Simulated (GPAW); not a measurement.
# Scaling the spin-orbit coupling in a square Ti monolayer: anisotropy energy, orbital moments and Bruno's relation

I have spin-orbit runs for a free-standing square layer of titanium, spacing 3.288 Å. The layer is hypothetical, and its magnetism is a result of the calculation; bulk titanium is not ferromagnetic. The anisotropy energy is a tiny difference between two large energies, so I want to know whether it behaves like a spin-orbit effect or like numerical noise. The program lets me multiply the spin-orbit term by a factor λ. If perturbation theory holds, a run at half strength should give me the result at full strength.

## What should scale, and how

I start from

H = H₀ + λ ξ **L·S**

with **L** and **S** in units of ħ and ξ an energy. H₀ is real for each spin, and the flat square lattice has an inversion centre. Together these make the expectation value of **L** zero in every non-degenerate state, so the first-order energy vanishes.

For spins along n, I first keep only the terms that conserve spin. They act as +λξLₙ/2 on majority states (↑) and −λξLₙ/2 on minority states (↓). Mixing filled states o with empty states u of the same spin brings in one sum for each spin:

A(n) = Σ |⟨u|Lₙ|o⟩|² / (εᵤ − εₒ)

The first-order change of the states gives the orbital moments, and the second-order energy contains the same sums:

L↑ = −λξ A↑, L↓ = +λξ A↓

E₂ = −(λξ)² (A↑ + A↓)/4 = −(λξ/4)(L↓ − L↑)

This assumes that λξ is small against the gaps εᵤ − εₒ. The moments then grow as λ and the energy as λ². Spin-flip terms also add to the energy as λ², but not to the first-order moment, because **L** does not connect opposite spins.

With ΔE = E_x − E_z and ΔL = L_z − L_x, and without spin flips,

ΔE = (λξ/4)(ΔL↓ − ΔL↑)

If the majority d states are full, A↑ = 0, and at λ = 1 this becomes Bruno's relation, ΔE = (ξ/4)ΔL. Titanium cannot meet that condition: four valence electrons do not fill five majority d states. I therefore keep the form of the relation but write ξ_eff for the constant and let the numbers fix it.

| quantity | symbol | value | unit | origin |
| --- | --- | --- | --- | --- |
| energy per cell with the spins along x less along z (z the layer normal, x in the layer), λ = 1/2 | ΔE(1/2) | −0.03284 | meV | computed [1] |
| orbital moment of the cell along the spins, spins along z, λ = 1/2 | L_z(1/2) | −0.02424 | μB | computed [1] |
| the same, spins along x | L_x(1/2) | −0.03589 | μB | computed [1] |
| computed energy difference at λ = 1, used only for the two-term series | ΔE_c(1) | −0.1315 | meV | computed [1] |

[1] Computed: GPAW, PBE, k mesh 12×12×1, smearing 0.1 eV, spin-orbit coupling in second variation (force theorem).

## From half strength to full strength

I leave the computed energy at λ = 1 aside for now. Doubling λ multiplies the energy by four:

ΔE(1) = 4 ΔE(1/2) = 4 × (−0.03284 meV) = −0.1314 meV

The negative sign puts the easy direction in the plane.

For the moments I take the difference first:

ΔL(1/2) = −0.02424 − (−0.03589) = 0.01165 μB, carried as 0.0116 μB

ΔL(1) = 2 × 0.0116 μB = 0.0232 μB

An orbital moment of 1 μB corresponds to one unit of ħ, so its value in μB enters Bruno's relation as a pure number:

ξ_eff = 4 ΔE(1)/ΔL(1) = 4 × (−0.1314 meV)/0.0232 = −22.7 meV

An atomic ξ is positive, so the sign needs explaining. Both orbital moments are negative, that is, opposite to the spin. In the first-order formulas only the majority states give a negative part, so they outweigh the minority states. If they were alone, the energy relation would give ξ_eff = −ξ. The size fits this reading: atomic constants in the 3d series run very roughly from 10 to 100 meV, with the light elements at the low end. That majority states also control the energy is argued, not shown, since spin-flip terms could contribute to it.

The usual rule that the easy axis has the larger orbital moment therefore fails here if the moments are taken with their signs. It holds for their magnitudes.

## A cubic term, and double strength

To test the series further I allow one more term,

ΔE = bλ² + cλ³

and now use the computed energy at λ = 1. Eliminating b gives c. I keep the product 4ΔE(1/2) unrounded, because almost everything cancels:

c = 2[ΔE_c(1) − 4ΔE(1/2)] = 2 × [−0.1315 − 4 × (−0.03284)] meV = −2.8×10⁻⁴ meV

b = ΔE_c(1) − c = −0.1315 meV + 2.8×10⁻⁴ meV = −0.1312 meV

At λ = 2 the pure square law, scaled from half strength, gives

ΔE_a(2) = 16 ΔE(1/2) = 16 × (−0.03284 meV) = −0.5254 meV

and the two-term series gives

ΔE_b(2) = 4b + 8c = 4 × (−0.1312 meV) + 8 × (−2.8×10⁻⁴ meV) = −0.5270 meV

| quantity | by hand | reference | unit | hand value less reference |
| --- | --- | --- | --- | --- |
| anisotropy energy at λ = 1 | −0.1314 | −0.1315 (a) | meV | +1.0×10⁻⁴ (+0.1 %) |
| anisotropy of the orbital moment at λ = 1 | 0.0232 | 0.0233 (a) | μB | −1.0×10⁻⁴ (−0.4 %) |
| anisotropy energy at λ = 2, λ² law | −0.5254 | −0.5268 (a) | meV | +0.0014 (+0.3 %) |
| anisotropy energy at λ = 2, two-term series | −0.5270 | −0.5268 (a) | meV | −2.0×10⁻⁴ (−0.0 %) |

(a) Full calculation, as in [1].

## What the agreement is worth

The references are full calculations of the same kind as the input, so they test the scaling and not the anisotropy of a real layer. At λ = 1 the energy agrees to one unit in the last digit. The gap in the orbital moment comes from my rounding of 0.01165.

At λ = 2 the square law falls short in magnitude by 0.0014 meV, or 0.3 %. This is more than rounding, so a higher-order term is present, though small. With the digits printed here the two-term series seems to remove the miss, but that is partly luck. Written out, the series is 12ΔE_c(1) − 32ΔE(1/2), and half a unit in the last digit of each input can move it by about 0.0008 meV. The same rounding leaves c uncertain by about half its value. With more digits kept, the full calculation shows the series overshooting by roughly half the square law's miss. The correction therefore has the right sign, but a single cubic term does not describe it fully.

The good square law does not prove that filled and empty states lie far apart. The occupations are smeared by 0.1 eV, about four times |ξ_eff| and still more than the doubled coupling. Near-degenerate states at the Fermi level, which could otherwise give linear terms or jumps, are smoothed over.

Noise unrelated to the coupling would hardly follow λ² this closely, so I accept the energy as a spin-orbit effect. An error from the 12×12×1 k mesh, however, would scale in the same way and pass unnoticed. The force theorem also keeps the density fixed at every λ, so the density's response to the coupling is untested. For a real film I would trust the in-plane preference less than the scaling, since a substrate would change the magnetic moment and could change the anisotropy with it.

Measured cost of this study's runs, whether or not they are used above (GPAW, PBE, Ti, cutoff 550 eV), all on 1 thread of Intel Xeon Platinum 8375C at 2.90GHz (Ice Lake), shared host:

| run | atoms | k-mesh | runs | wall time |
| --- | --- | --- | --- | --- |
| whole script | 1 | 8×8×1 | 2 | 15 to 27 s each |
| whole script | 2 | 4×8×1 | 1 | 2.8 min |
| whole script | 2 | 8×4×1 | 1 | 1.8 min |
| force theorem on a stored density | 1 | 12×12×1 | 1 | 4.3 s |

Each time is that of one step. Some steps read the files of earlier runs, which need not all be listed here.
